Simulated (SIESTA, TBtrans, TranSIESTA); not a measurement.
# Green-function transport: 7 atomic layers of GaAs(001), As-terminated, between Au(100) leads (relaxed at zero bias, lead layers held), part 3 of 4

Which level of theory is enough for the transmission of 7 atomic layers of GaAs(001), As-terminated, between Au(100) leads (relaxed at zero bias, lead layers held)? The current runs along the third cell vector; the first and last atoms are layers of the leads.

SIESTA 5.4.2, TranSIESTA 5.4.2 and TBtrans 5.4.2; PBE, numerical atomic orbitals (DZP), PseudoDojo norm-conserving files converted to PSML; other levels are named step by step (the session's first sound run).

So far, transmission at the Fermi level: step 5 (T(E) at 0 V) 0.263. Also open channels of the lead: step 5 1.92.

### Step 6. The junction at zero bias, case periodic cell

This step: PBE, numerical atomic orbitals (DZP), PseudoDojo norm-conserving files converted to PSML; periodic run of the junction (SIESTA 5.4.2).

Changed here: periodic cell. A periodic run needs no contour and no self-energies in its cycle; at zero bias it agrees with the open one where the leads screen well.

Contents of DEV.fdf:

```
SystemLabel DEV
NumberOfAtoms 33
NumberOfSpecies 3
%block ChemicalSpeciesLabel
  1 79 Au
  2 33 As
  3 31 Ga
%endblock ChemicalSpeciesLabel
LatticeConstant 1.0 Ang
%block LatticeVectors
  4.170000 0.000000 0.000000
  0.000000 4.170000 0.000000
  0.000000 0.000000 36.652226
%endblock LatticeVectors
AtomicCoordinatesFormat Ang
%block AtomicCoordinatesAndAtomicSpecies
  0.000000 0.000000 1.042500 1
  2.085000 2.085000 1.042500 1
  2.085000 0.000000 3.127500 1
  0.000000 2.085000 3.127500 1
  0.000000 0.000000 5.212500 1
  2.085000 2.085000 5.212500 1
  2.085000 0.000000 7.297500 1
  0.000000 2.085000 7.297500 1
  -0.000000 -0.000000 9.332277 1
  2.085000 2.085000 9.313864 1
  2.085000 -0.000000 11.237288 1
  -0.000000 2.085000 11.513153 1
  0.000000 0.000000 13.114879 2
  2.085000 0.000000 14.536814 3
  2.085000 2.085000 15.907311 2
  0.000000 2.085000 17.283593 3
  0.000000 0.000000 18.660816 2
  2.085000 0.000000 20.031206 3
  2.085000 2.085000 21.454201 2
  2.085000 0.000000 23.343605 1
  -0.000000 2.085000 23.053852 1
  0.000000 -0.000000 25.270543 1
  2.085000 2.085000 25.255397 1
  2.085000 0.000000 27.304929 1
  0.000000 2.085000 27.308312 1
  0.000000 0.000000 29.354726 1
  2.085000 2.085000 29.354726 1
  2.085000 0.000000 31.439726 1
  0.000000 2.085000 31.439726 1
  0.000000 0.000000 33.524726 1
  2.085000 2.085000 33.524726 1
  2.085000 0.000000 35.609726 1
  0.000000 2.085000 35.609726 1
%endblock AtomicCoordinatesAndAtomicSpecies
XC.Functional GGA
XC.Authors PBE
PAO.BasisSize DZP
PAO.EnergyShift 0.01 Ry
PAO.SplitNorm 0.15
Mesh.Cutoff 300 Ry
ElectronicTemperature 300 K
Spin non-polarized
MaxSCFIterations 200
SCF.MustConverge true
SCF.DM.Tolerance 0.0001
SCF.H.Tolerance 0.001 eV
SCF.Mixer.Method Pulay
SCF.Mixer.Weight 0.05
SCF.Mixer.History 10
WriteMullikenPop 1
%block kgrid.MonkhorstPack
  6 0 0 0.0
  0 6 0 0.0
  0 0 2 0.0
%endblock kgrid.MonkhorstPack
%block TS.Elecs
  Left
  Right
%endblock TS.Elecs
%block TS.Elec.Left
  HS ELEC.TSHS
  DM-init bulk
  chemical-potential Left
  semi-inf-direction -A3
  electrode-position 1
  bulk true
  Eta 0.0001 eV
  Out-of-core true
  tbt.Out-of-core false
%endblock TS.Elec.Left
%block TS.Elec.Right
  HS ELEC.TSHS
  DM-init bulk
  chemical-potential Right
  semi-inf-direction +A3
  electrode-position end -1
  bulk true
  Eta 0.0001 eV
  Out-of-core true
  tbt.Out-of-core false
%endblock TS.Elec.Right
%block TS.ChemPots
  Left
  Right
%endblock TS.ChemPots
%block TS.ChemPot.Left
  mu V/2
  contour.eq
    begin
      C-Left
      T-Left
    end
%endblock TS.ChemPot.Left
%block TS.Contour.C-Left
  part circle
  from -130.0 eV + V/2 to -10 kT + V/2
  points 40
  method g-legendre
%endblock TS.Contour.C-Left
%block TS.Contour.T-Left
  part tail
  from prev to inf
  points 10
  method g-fermi
%endblock TS.Contour.T-Left
%block TS.ChemPot.Right
  mu -V/2
  contour.eq
    begin
      C-Right
      T-Right
    end
%endblock TS.ChemPot.Right
%block TS.Contour.C-Right
  part circle
  from -130.0 eV - V/2 to -10 kT - V/2
  points 40
  method g-legendre
%endblock TS.Contour.C-Right
%block TS.Contour.T-Right
  part tail
  from prev to inf
  points 10
  method g-fermi
%endblock TS.Contour.T-Right
TS.Elecs.Neglect.Principal true
TS.Contours.Eq.Pole 2.5 eV
%block TS.Contours.nEq
  neq
%endblock TS.Contours.nEq
%block TS.Contour.nEq.neq
  part line
  from -|V|/2 - 5 kT to |V|/2 + 5 kT
  delta 0.02 eV
  method mid-rule
%endblock TS.Contour.nEq.neq
Diag.ParallelOverK true
SaveElectrostaticPotential true
DM.UseSaveDM true
SolutionMethod diagon
TS.HS.Save true
```

Launch:

```
$ OMP_NUM_THREADS=1 mpirun -n 4 siesta DEV.fdf > periodic.scf0.out
```

Output:

```text
[...]
initatomlists: Number of atoms, orbitals, and projectors:     33   620   776
siesta: k-grid: Number of k-points = 46
Attempting to read DM from file... Failed...
InitMesh: MESH = 48 x 48 x 384 = 884736
[...]
iscf     Eharris(eV)        E_KS(eV)     FreeEng(eV)     dDmax    Ef(eV) dHmax(eV)
[...]
scf:   27  -122598.768282  -122598.768282  -122598.795424  0.000068 -2.090004  0.002534
   scf:   28  -122598.768280  -122598.768281  -122598.795425  0.000122 -2.090090  0.001064
   scf:   29  -122598.768280  -122598.768281  -122598.795425  0.000024 -2.090121  0.001125
   scf:   30  -122598.768280  -122598.768280  -122598.795425  0.000017 -2.090176  0.000697
[...]
SCF Convergence by DM+H criterion
max |DM_out - DM_in|         :     0.0000171306
max |H_out - H_in|      (eV) :     0.0006968441
SCF cycle converged after 30 iterations
siesta:         Total = -122598.768280
siesta:         Fermi =      -2.090176
Job completed
```

It took 6.3 min on 4 MPI ranks of Arm Neoverse V1, shared host; peak memory 1.4 GiB.

Counted from each run's Fermi level, the end layer's on-site energies lie 0.021 eV from those of the bulk electrode, a small step on average.

### Step 7. T(E) at 0 V, case periodic cell

This step: PBE, numerical atomic orbitals (DZP), PseudoDojo norm-conserving files converted to PSML; Hamiltonian of the periodic cell between leads' self-energies (TBtrans 5.4.2).

Contents of TBT.fdf:

```
TS.Voltage 0 eV
TBT.HS DEV.TSHS
%block TBT.k
  12 0 0 0.0
  0 12 0 0.0
  0 0 1 0.0
%endblock TBT.k
%block TBT.Contour.line
  from -0.62 eV to 0.62 eV
  delta 0.04 eV
  method mid-rule
%endblock TBT.Contour.line
TBT.T.Bulk true
TBT.DOS.Gf true
TBT.T.Eig 0
TBT.Elecs.Eta 0.0001 eV
%include DEV.fdf
```

Launch:

```
$ OMP_NUM_THREADS=1 mpirun -n 4 tbtrans TBT.fdf > periodic.tbt0.out
```

Output:

```text
[set-up: chosen lines alone; mixer, timer, moment and ruler lines and repeats of a warning are left out throughout]
                           *  WELCOME TO TBtrans  *
reinit: Reading from file TBT.fdf
reinit: System Label: DEV
tbt: Number of transport k-points = 74
tbt: Electronic temperature (reference)             =  300.0000 K
tbt: No applied bias
tbt:           >> Electrodes <<
tbt: >> Left
tbt:   Chemical shift                               =    0.000000 eV
tbt:   Electronic temperature                       =  300.000000 K
[...]
tbt:   Electronic temperature                       =  300.000000 K
tbt:   Electrode self-energy imaginary Eta          =  0.1000E-03 eV
ts:              >> TBtrans contour <<
 Left principal cell is perfect!
 Right principal cell is perfect!
Region (17): [A]-device
  [ 9 -- 25 ]
  [ 1 -- 8 ]
  [ 9 -- 14 ]
  [ 26 -- 33 ]
  [ 19 -- 25 ]
Region (4): [TRI] device region
tbt: [memory] sum of electrode and sparse: 10.764 MB
tbt: Estimated file size of DEV.TBT.nc: 5.461 MB
[...]
Currents (ensure entire Fermi function window):
Left -> Right, V [V] / I [A]:  0.00000     V /  0.00000     A
Left -> Right, V [V] / P [W]:  0.00000     V /  0.00000     W
```

Run time: 3.8 min. Hardware: 4 MPI ranks; peak memory 0.22 GiB.

One spin. Table of transmission by energy, zero at the Fermi level:

```tsv
energy (eV)	transmission
-0.600	0.206
-0.560	0.195
-0.520	0.185
-0.480	0.178
-0.440	0.177
-0.400	0.194
-0.360	0.216
-0.320	0.209
-0.280	0.217
-0.240	0.218
-0.200	0.221
-0.160	0.230
-0.120	0.240
-0.080	0.249
-0.040	0.257
0.000	0.268
0.040	0.307
0.080	0.290
0.120	0.277
0.160	0.271
0.200	0.285
0.240	0.300
0.280	0.285
0.320	0.288
0.360	0.309
0.400	0.312
0.440	0.332
0.480	0.326
0.520	0.324
0.560	0.324
0.600	0.326
```

The conductance is 0.274 G0, 2.0 % over that of the case PBE, DZP. Per area that is a resistance of 0.00819 Ω µm², or 7.02 fΩ m² once the contact resistance of the lead's 1.916 channels (thermal mean) is taken off.

### Step 8. The junction at zero bias, case basis SZP, periodic cell

This step: PBE, numerical atomic orbitals (SZP), PseudoDojo norm-conserving files converted to PSML; periodic run of the junction (SIESTA 5.4.2).

Changed here: basis SZP, periodic cell. A smaller basis is cheaper as a rule and a larger one more complete; the conductance shows what that is worth. The electrode was run again at this level first.

DEV.fdf, as its differences from that of step 6:

```diff
@@ -52,3 +52,3 @@
 XC.Authors PBE
-PAO.BasisSize DZP
+PAO.BasisSize SZP
 PAO.EnergyShift 0.01 Ry
```

Launch:

```
$ OMP_NUM_THREADS=1 mpirun -n 4 siesta DEV.fdf > szp.scf0.out
```

Output:

```text
[...]
initatomlists: Number of atoms, orbitals, and projectors:     33   436   776
siesta: k-grid: Number of k-points = 46
Attempting to read DM from file... Failed...
InitMesh: MESH = 48 x 48 x 384 = 884736
[...]
iscf     Eharris(eV)        E_KS(eV)     FreeEng(eV)     dDmax    Ef(eV) dHmax(eV)
[...]
scf:   26  -122585.446709  -122585.446709  -122585.474417  0.000030 -2.077792  0.001699
   scf:   27  -122585.446709  -122585.446709  -122585.474417  0.000015 -2.077818  0.001390
   scf:   28  -122585.446707  -122585.446708  -122585.474417  0.000017 -2.077858  0.001190
   scf:   29  -122585.446707  -122585.446707  -122585.474417  0.000039 -2.077900  0.000519
[...]
SCF Convergence by DM+H criterion
max |DM_out - DM_in|         :     0.0000388357
max |H_out - H_in|      (eV) :     0.0005185736
SCF cycle converged after 29 iterations
siesta:         Total = -122585.446707
siesta:         Fermi =      -2.077900
Job completed
```

Elapsed: 2.6 min, on 4 MPI ranks; peak memory 1.2 GiB.

Counted from each run's Fermi level, the end layer's on-site energies lie 0.023 eV from those of the bulk electrode, a small step on average. The largest force on an atom between the electrode layers is 0.60 eV/Å.

### Step 9. Transmission at zero bias, case basis SZP, periodic cell

This step: PBE, numerical atomic orbitals (SZP), PseudoDojo norm-conserving files converted to PSML; Hamiltonian of the periodic cell between leads' self-energies (TBtrans 5.4.2).

TBT.fdf is that of step 7.

Launch:

```
$ OMP_NUM_THREADS=1 mpirun -n 4 tbtrans TBT.fdf > szp.tbt0.out
```

Output:

```text
[set-up: chosen lines alone; mixer, timer, moment and ruler lines and repeats of a warning are left out throughout]
                           *  WELCOME TO TBtrans  *
reinit: Reading from file TBT.fdf
reinit: System Label: DEV
tbt: Number of transport k-points = 74
tbt: Electronic temperature (reference)             =  300.0000 K
tbt: No applied bias
tbt:           >> Electrodes <<
tbt: >> Left
tbt:   Chemical shift                               =    0.000000 eV
tbt:   Electronic temperature                       =  300.000000 K
[...]
tbt:   Electronic temperature                       =  300.000000 K
tbt:   Electrode self-energy imaginary Eta          =  0.1000E-03 eV
ts:              >> TBtrans contour <<
 Left principal cell is perfect!
 Right principal cell is perfect!
Region (17): [A]-device
  [ 9 -- 25 ]
  [ 1 -- 8 ]
  [ 9 -- 14 ]
  [ 26 -- 33 ]
  [ 19 -- 25 ]
Region (4): [TRI] device region
tbt: [memory] sum of electrode and sparse: 6.701 MB
tbt: Estimated file size of DEV.TBT.nc: 3.850 MB
[...]
Currents (ensure entire Fermi function window):
Left -> Right, V [V] / I [A]:  0.00000     V /  0.00000     A
Left -> Right, V [V] / P [W]:  0.00000     V /  0.00000     W
```

Elapsed: 79 s, on 4 MPI ranks; peak memory 0.2 GiB.

One spin. Table of transmission by energy, zero at the Fermi level:

```tsv
energy (eV)	transmission
-0.600	0.196
-0.560	0.184
-0.520	0.173
-0.480	0.166
-0.440	0.172
-0.400	0.189
-0.360	0.201
-0.320	0.200
-0.280	0.201
-0.240	0.201
-0.200	0.210
-0.160	0.220
-0.120	0.230
-0.080	0.236
-0.040	0.243
0.000	0.255
0.040	0.283
0.080	0.255
0.120	0.245
0.160	0.241
0.200	0.270
0.240	0.263
0.280	0.253
0.320	0.257
0.360	0.286
0.400	0.284
0.440	0.309
0.480	0.309
0.520	0.303
0.560	0.305
0.600	0.308
```

The conductance is 0.256 G0, 4.5 % under that of the case PBE, DZP. Per area that is a resistance of 0.00875 Ω µm², or 7.56 fΩ m² once the contact resistance of the lead's 1.885 channels (thermal mean) is taken off.

### Step 10. Self-consistent junction, 0 V, case functional LDA, periodic cell

This step: LDA, numerical atomic orbitals (DZP), PseudoDojo norm-conserving files converted to PSML; periodic run of the junction (SIESTA 5.4.2).

Changed here: functional LDA, periodic cell. The functional moves the levels of the channel against the Fermi level. The electrode was run again at this level first.

DEV.fdf, as its differences from that of step 8:

```diff
@@ -50,5 +50,5 @@
 %endblock AtomicCoordinatesAndAtomicSpecies
-XC.Functional GGA
-XC.Authors PBE
-PAO.BasisSize SZP
+XC.Functional LDA
+XC.Authors PW92
+PAO.BasisSize DZP
 PAO.EnergyShift 0.01 Ry
```

Launch:

```
$ OMP_NUM_THREADS=1 mpirun -n 4 siesta DEV.fdf > lda.scf0.out
```

Output:

```text
[...]
initatomlists: Number of atoms, orbitals, and projectors:     33   620   776
siesta: k-grid: Number of k-points = 46
Attempting to read DM from file... Failed...
InitMesh: MESH = 48 x 48 x 384 = 884736
[...]
iscf     Eharris(eV)        E_KS(eV)     FreeEng(eV)     dDmax    Ef(eV) dHmax(eV)
[...]
scf:   25  -122120.741620  -122120.741620  -122120.769146  0.000088 -2.474864  0.001809
   scf:   26  -122120.741621  -122120.741621  -122120.769146  0.000029 -2.474922  0.001810
   scf:   27  -122120.741622  -122120.741621  -122120.769146  0.000026 -2.474952  0.001318
   scf:   28  -122120.741622  -122120.741622  -122120.769146  0.000025 -2.474962  0.000515
[...]
SCF Convergence by DM+H criterion
max |DM_out - DM_in|         :     0.0000251495
max |H_out - H_in|      (eV) :     0.0005145437
SCF cycle converged after 28 iterations
siesta:         Total = -122120.741622
siesta:         Fermi =      -2.474962
Job completed
```

It took 5.8 min on 4 MPI ranks; peak memory 1.4 GiB.

Counted from each run's Fermi level, the end layer's on-site energies lie 0.022 eV from those of the bulk electrode, a small step on average. The largest force on an atom between the electrode layers is 0.42 eV/Å.

### Step 11. Transmission at zero bias, case functional LDA, periodic cell

This step: LDA, numerical atomic orbitals (DZP), PseudoDojo norm-conserving files converted to PSML; Hamiltonian of the periodic cell between leads' self-energies (TBtrans 5.4.2).

TBT.fdf is that of step 9.

Launch:

```
$ OMP_NUM_THREADS=1 mpirun -n 4 tbtrans TBT.fdf > lda.tbt0.out
```

Output:

```text
[set-up: chosen lines alone; mixer, timer, moment and ruler lines and repeats of a warning are left out throughout]
                           *  WELCOME TO TBtrans  *
reinit: Reading from file TBT.fdf
reinit: System Label: DEV
tbt: Number of transport k-points = 74
tbt: Electronic temperature (reference)             =  300.0000 K
tbt: No applied bias
tbt:           >> Electrodes <<
tbt: >> Left
tbt:   Chemical shift                               =    0.000000 eV
tbt:   Electronic temperature                       =  300.000000 K
[...]
tbt:   Chemical shift                               =    0.000000 eV
tbt:   Electronic temperature                       =  300.000000 K
tbt:   Electrode self-energy imaginary Eta          =  0.1000E-03 eV
ts:              >> TBtrans contour <<
 Left principal cell is perfect!
 Right principal cell is perfect!
Region (17): [A]-device
  [ 9 -- 25 ]
  [ 1 -- 8 ]
  [ 9 -- 14 ]
  [ 26 -- 33 ]
Region (4): [TRI] device region
tbt: [memory] sum of electrode and sparse: 10.761 MB
tbt: Estimated file size of DEV.TBT.nc: 5.461 MB
[...]
Currents (ensure entire Fermi function window):
Left -> Right, V [V] / I [A]:  0.00000     V /  0.00000     A
Left -> Right, V [V] / P [W]:  0.00000     V /  0.00000     W
```

Run time: 3.8 min. Hardware: 4 MPI ranks; peak memory 0.22 GiB.

One spin. Transmission against energy, zero at the Fermi level:

```tsv
energy (eV)	transmission
-0.600	0.225
-0.560	0.214
-0.480	0.204
-0.440	0.209
-0.360	0.236
-0.320	0.231
-0.240	0.248
-0.200	0.249
-0.160	0.257
-0.080	0.281
-0.040	0.289
0.000	0.296
0.040	0.316
0.080	0.336
0.160	0.314
0.200	0.310
0.240	0.352
0.320	0.318
0.360	0.332
0.440	0.334
0.480	0.345
0.560	0.347
0.600	0.350
```

The conductance is 0.301 G0, 12 % over that of the case PBE, DZP. Per area that is a resistance of 0.00747 Ω µm², or 6.29 fΩ m² once the contact resistance of the lead's 1.908 channels (thermal mean) is taken off.

### Step 12. Self-consistent junction, 0 V (run 2)

This step: PBE, numerical atomic orbitals (DZP), PseudoDojo norm-conserving files converted to PSML; periodic run of the junction (SIESTA 5.4.2).

 The transverse mesh named in this case acts in the transmission step alone.

DEV.fdf, as its differences from that of step 10:

```diff
@@ -50,4 +50,4 @@
 %endblock AtomicCoordinatesAndAtomicSpecies
-XC.Functional LDA
-XC.Authors PW92
+XC.Functional GGA
+XC.Authors PBE
 PAO.BasisSize DZP
```

Launch:

```
$ OMP_NUM_THREADS=1 mpirun -n 4 siesta DEV.fdf > dense.scf0.out
```

Output:

```text
[...]
initatomlists: Number of atoms, orbitals, and projectors:     33   620   776
siesta: k-grid: Number of k-points = 46
Attempting to read DM from file... Failed...
InitMesh: MESH = 48 x 48 x 384 = 884736
[...]
iscf     Eharris(eV)        E_KS(eV)     FreeEng(eV)     dDmax    Ef(eV) dHmax(eV)
[...]
scf:   27  -122598.768282  -122598.768282  -122598.795424  0.000068 -2.090004  0.002534
   scf:   28  -122598.768280  -122598.768281  -122598.795425  0.000122 -2.090090  0.001064
   scf:   29  -122598.768280  -122598.768281  -122598.795425  0.000024 -2.090121  0.001125
   scf:   30  -122598.768280  -122598.768280  -122598.795425  0.000017 -2.090176  0.000697
[...]
SCF Convergence by DM+H criterion
max |DM_out - DM_in|         :     0.0000171306
max |H_out - H_in|      (eV) :     0.0006968441
SCF cycle converged after 30 iterations
siesta:         Total = -122598.768280
siesta:         Fermi =      -2.090176
Job completed
```

It took 6.1 min on 4 MPI ranks; peak memory 1.4 GiB.

Counted from each run's Fermi level, the end layer's on-site energies lie 0.021 eV from those of the bulk electrode, a small step on average.

[end of part 3 of 4]

[Logs are printed without paths, hosts, clocks, repeated set-up lines and the standing remarks that a program may print on its own settings, such as how far it seeks lower states.]

[Hosts, paths, dates, database ids (printed as entryN), source tags and the programs' standing remarks are cut or masked in the printed files.]

[The hand estimate by Mott's formula is printed only where it lies within 25 % of the full integral.]
